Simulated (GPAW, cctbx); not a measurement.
# How far are the atoms of Rb2CuAsBr6 from free atoms?

Question: by how much does bonding change the X-ray structure factors of Rb2CuAsBr6, how firmly does DFT give the change, and what does a routine refinement make of it?

The start was made by putting kin elements into a known structure type; the compound need not exist, or be stable, in this form. All numbers below are calculated.

## 1. Find the equilibrium geometry

The density hangs on the geometry, so cell and atoms are relaxed first, with the symmetry held. The cutoff is set higher than for the density because stress converges slowly with plane waves.

Settings: GPAW 26.7.0, PBE, 570 eV, 3×3×3 k-points, Fermi–Dirac width 0.05 eV, BFGS to 0.03 eV/Å.

```text
cell
1.0
     0.000000000    5.448500000    5.448500000
     5.448500000    0.000000000    5.448500000
     5.448500000    5.448500000    0.000000000
Rb Br As Cu
2 6 1 1
Direct
0.250000000 0.250000000 0.250000000
0.750000000 0.750000000 0.750000000
0.756300000 0.756300000 0.243700000
0.756300000 0.243700000 0.756300000
0.243700000 0.756300000 0.243700000
0.243700000 0.756300000 0.756300000
0.243700000 0.243700000 0.756300000
0.756300000 0.243700000 0.243700000
0.000000000 0.000000000 0.000000000
0.500000000 0.500000000 0.500000000
```

```console
$ OMP_NUM_THREADS=1 mpirun -n 4 gpaw python run.py > gpaw.log
```

```text
BFGS:    0      -29.063321        0.503983
BFGS:    1      -29.084448        0.452723
BFGS:    2      -29.184270        0.204718
BFGS:    3      -29.186617        0.204147
...
BFGS:    6      -29.217121        0.135463
BFGS:    7      -29.226046        0.063831
BFGS:    8      -29.227612        0.007502
cell  7.5805 7.5805 7.5805  60.00 60.00 60.00
volume 308.024 A^3, largest force 0.008 eV/A, largest stress 0.02 GPa
```

After 8 steps the volume has changed by -4.8 % and the energy by -0.164 eV; the largest stress left is 0.02 GPa. It took 3.1 min on 4 cores of Arm Neoverse V1 (shared host), peak memory 1.6 GiB.

Relaxed structure: Fm-3m (no. 225), a = 10.7205 Å, b = 10.7205 Å, c = 10.7205 Å, α = 90.00°, β = 90.00°, γ = 90.00°.

| atom | mult. | x | y | z |
| --- | --- | --- | --- | --- |
| Rb1 | 8 | 1/4 | 3/4 | 3/4 |
| Br1 | 24 | 0 | 0 | 0.7482 |
| As1 | 4 | 0 | 0 | 0 |
| Cu1 | 4 | 1/2 | 0 | 0 |

## 2. The all-electron density

X-rays see the whole electron density, so the PAW density is rebuilt with its core regions. Subtracting spherical free atoms from the same code cancels the cores and leaves the deformation density Δρ, the part due to bonding.

Settings: PBE, 450 eV, 3×3×3 k-points, Fermi–Dirac width 0.05 eV; primitive cell of 10 atoms.

```console
$ OMP_NUM_THREADS=1 mpirun -n 4 gpaw python run.py > gpaw.log
```

```text
|iter:   1|       0s |  -30.579645 | -0.25 |       |
|iter:   2|       1s |  -30.079348 | -1.65 | -1.26 |
|iter:   3|       2s |  -29.559858 | -2.06 | -1.33 |
...
|iter:   9|       8s |  -29.166595c| -5.43 | -3.17 |
|iter:  10|       9s |  -29.166606c| -6.67 | -3.78 |
|iter:  11|      10s |  -29.166608c| -7.76c| -4.26c|
```

```text
grid (80, 80, 80)  electrons 346.000  moved by bonding 1.462 e
deformation density beyond 0.5 A of the nuclei: max 0.051, min -0.122 e/A^3
atom        x       y       z   Voronoi charge  moment
Rb1    0.2500  0.2500  0.2500      0.200       0.00
Rb2    0.7500  0.7500  0.7500      0.200       0.00
Br3    0.7482  0.7482  0.2518     -0.162       0.00
Br4    0.7482  0.2518  0.7482     -0.162       0.00
Br5    0.2518  0.7482  0.2518     -0.162       0.00
Br6    0.2518  0.7482  0.7482     -0.162       0.00
Br7    0.2518  0.2518  0.7482     -0.162       0.00
Br8    0.7482  0.2518  0.2518     -0.162       0.00
As9    0.0000  0.0000  0.0000      0.354       0.00
Cu10   0.5000  0.5000  0.5000      0.219       0.00
mean inner potential of superposed free atoms 12.094 V
total magnetic moment 0.000 muB
```

Deformation density in a plane through the shortest contact of the Br atom at the origin, in 0.01 e/Å³ (clipped at ±99); x from -1.6 to 4.3 Å, y from 2.4 down to -2.4 Å:

```text
  3   1   0  -1  -1  -1   0   1   2   3   .   .   0   3   2   0
  1   0   0   0   0   0   0   0   1   1  -3  -6  -3   1   1   0
  0   0   0   0   1   0   0   0   0   1   1   1   1   0   0   0
 -1   0   1   2   2   2   0   0   0   0   1   1   1   0   0   0
 -2   1   1   2   5   3   1   1   0  -2  -3  -5  -3  -1   0   1
  0   3  -1  -3   .  -1  -2   1   0  -4  -3   .  -4  -3   1   1
  1   4  -3   .   .   .  -5   2   1  -6   .   .   .  -5   1   1
  0   3  -1  -3   .  -1  -2   1   0  -4  -4   .  -4  -3   1   1
 -2   1   1   2   5   3   1   1   0  -2  -3  -5  -3  -1   0   1
 -1   0   1   2   2   2   0   0   0   0   1   1   1   0   0   0
  0   0   0   0   1   0   0   0   0   1   1   1   1   0   0   0
  1   0   0   0   0   0   0   0   1   1  -3  -6  -2   1   1   0
  3   1   0  -1  -1  -1   0   1   2   3   .   .   0   3   2   0
```

Atoms in or within 0.15 Å of the plane: Br (0.0, 0.0), Cu (2.7, 0.0) Å. Dots mark points within about 0.45 Å of a nucleus; large values next to them are atomic features.

Br gains most (-0.16 e) and As loses most (+0.35 e); Br is the most electronegative element, but the order of the others doesn't follow electronegativity. Such charges fall far short of formal ones, since overlapping free atoms already put density on their neighbours. Along the shortest contact from the Br atom at the map's origin, Br–Cu at 2.66 Å, Δρ is +0.02 e/Å³ at the midpoint: little piles up between the atoms. At the midpoints of other shortest contacts it is +0.04 (Br–As, 2.70 Å) e/Å³. Point values carry grid noise of about 0.01 e/Å³. The run needed 11 iterations, 22 s.

## 3. Structure factors

The Fourier components of Δρ, added to those of the free atoms, give the static X-ray structure factors; the Mott–Bethe relation turns them into the Fourier components V of the potential that fast electrons feel.

```text
static structure factors of the conventional cell: F in electrons, V (Mott-Bethe) in volts
   h  k  l      d  |F| table  |F| free   |F| DFT   change   |V| free  |V| DFT  change %
   1  1  1  6.1895     5.137     5.196     4.961   -0.235     0.163    0.197     20.5
   0  2  0  5.3602   220.772   220.222   219.998   -0.224     1.267    1.291      1.9
   0  2  2  3.7903   232.809   232.622   230.259   -2.363     1.685    1.811      7.5
   1  3  1  3.2324    14.360    14.835    14.853    0.018     0.170    0.170     -0.4
   2  2  2  3.0947   746.854   747.561   750.366    2.805     4.996    4.896     -2.0
   0  4  0  2.6801  1123.315  1123.365  1123.875    0.511     6.957    6.943     -0.2
   1  3  3  2.4595    23.406    24.067    24.117    0.050     0.181    0.179     -0.6
   0  4  2  2.3972   183.416   182.938   182.740   -0.198     1.044    1.048      0.4
   2  4  2  2.1883   202.947   202.219   202.812    0.592     1.098    1.087     -1.0
   3  3  3  2.0632    32.208    32.810    32.802   -0.008     0.193    0.193      0.1
   1  5  1  2.0632     5.985     5.397     4.971   -0.426     0.018    0.025        -
   0  4  4  1.8951   995.839   995.134   993.972   -1.161     5.188    5.203      0.3
   1  5  3  1.8121     4.277     4.729     4.895    0.165     0.020    0.018        -
   0  6  0  1.7867   165.464   164.567   163.293   -1.274     0.809    0.824      1.9
```

The largest X-ray change is +2.81 e on 222, 0.4 % of |F|. For electrons V goes as (Z − F)/g², so a change of F counts against Z − F, which is small at low angle and wherever the atoms' terms cancel: |V| of 111 moves by +20.5 % (0.16 to 0.20 V) against -4.5 % in |F|. The last three rows still change by up to 1.27 e; the table stops while the angles are still low. The tabulated Hartree–Fock atoms differ from the free DFT atoms by up to 0.90 e, so the choice of reference atom matters too.

## 4. Which functional?

The same geometry is run with other functionals, to see whether the bonding signal is larger than the spread between approximations. Free atoms are LDA for LDA and PBE otherwise; meta-GGAs and hybrids keep PBE cores. Any other changed setting is in the row's label.

| run | ΔF 222 (e) | ΔF 022 (e) | ΔF 044 (e) | q(Br) (e) | moved (e) | time |
| --- | --- | --- | --- | --- | --- | --- |
| PBE | +2.805 | -2.363 | -1.161 | -0.162 | 1.462 | 22 s |
| LDA | +2.382 | -2.289 | -1.165 | -0.152 | 1.330 | 20 s |
| r2SCAN | +3.040 | -2.531 | -1.135 | -0.180 | 1.624 | 48 s |
| PBE 1×1×1 (unsound) | +3.857 | -2.737 | -1.107 | -0.199 | 1.946 | 11 s |

At the base's settings ΔF(222) spans +2.382 to +3.040 e, a spread of 23 % of the PBE value; over the three listed reflections the spread is at most 23 %, so sign and size hold across the functionals. The run marked unsound (k-mesh far too coarse) misses ΔF(222) by 1.052 e. Times are from shared hosts.

## 5. Refining ordinary atoms against data with bonding

Routine crystallography fits spherical atoms. To see the bias, intensities are simulated from tabulated atoms plus the DFT change ΔF, so that bonding alone can misfit (20106 reflections of the full sphere, merged to the counts below, to 0.4 Å, 0.5 % proportional noise plus counting noise, assumed isotropic U as listed, Δρ smeared by the mean U) and refined with cctbx over different ranges.

| range | data | R1 | GooF | U Rb1 (true 0.0037) | U Br1 (true 0.0038) | U As1 (true 0.0039) | U Cu1 (true 0.004) | largest shift (Å) | Δρ max, min (e/Å³) |
| --- | --- | --- | --- | --- | --- | --- | --- | --- | --- |
| all data | 566 | 0.0042 | 0.99 | 0.0037 | 0.0038 | 0.0039 | 0.0040 | 0.0000 | 0.24, -0.37 |
| low resolution, d > 0.84 | 79 | 0.0029 | 1.24 | 0.0037 | 0.0038 | 0.0038 | 0.0039 | 0.0000 | 0.06, -0.14 |
| high order, d < 0.75 | 456 | 0.0051 | 0.96 | 0.0037 | 0.0038 | 0.0039 | 0.0040 | 0.0000 | 0.28, -0.24 |
| occupancies free, d > 0.7 | 128 | 0.0029 | 1.14 | 0.0037 | 0.0038 | 0.0039 | 0.0040 | 0.0000 | 0.07, -0.15 |

With all data GooF is 0.99, so at this noise the bonding hardly shows; the top residual peak, near noise level, lies 0.00 Å from Cu and 2.66 Å from Br, on the atom. No U is off by more than 3 s.u. at low resolution. With Rb1 held at 1 and the scale free, the other occupancies refine to Br1 0.999(0.001), As1 0.999(0.002) and Cu1 0.999(0.002), within three s.u. of full.

## 6. Answer

Bonding moves 1.46 e in the primitive cell of Rb2CuAsBr6 and changes the structure factors of the conventional cell in the table above by at most 2.81 e (222, 0.4 %), and among reflections above 2 % of the strongest by up to 1.0 % (022). The shortest bond, Br–Cu, has Δρ = +0.02 e/Å³ at its midpoint. At the base's settings ΔF(222) spans +2.382 to +3.040 e, a spread of 23 % of the PBE value; over the three listed reflections the spread is at most 23 %, so sign and size hold across the functionals. With all data GooF is 0.99, so at this noise the bonding hardly shows. Limits: static density, frozen cores, no spin–orbit coupling; no Hubbard U on Cu.

[Outputs are excerpts: Python notices, other lines and further rows are left out; steps that failed or that the build refused (PBEsol, TPSS) are not shown.]

[Logs are printed without paths, hosts, clocks, repeated set-up lines and the standing remarks that a program may print on its own settings, such as how far it seeks lower states.]
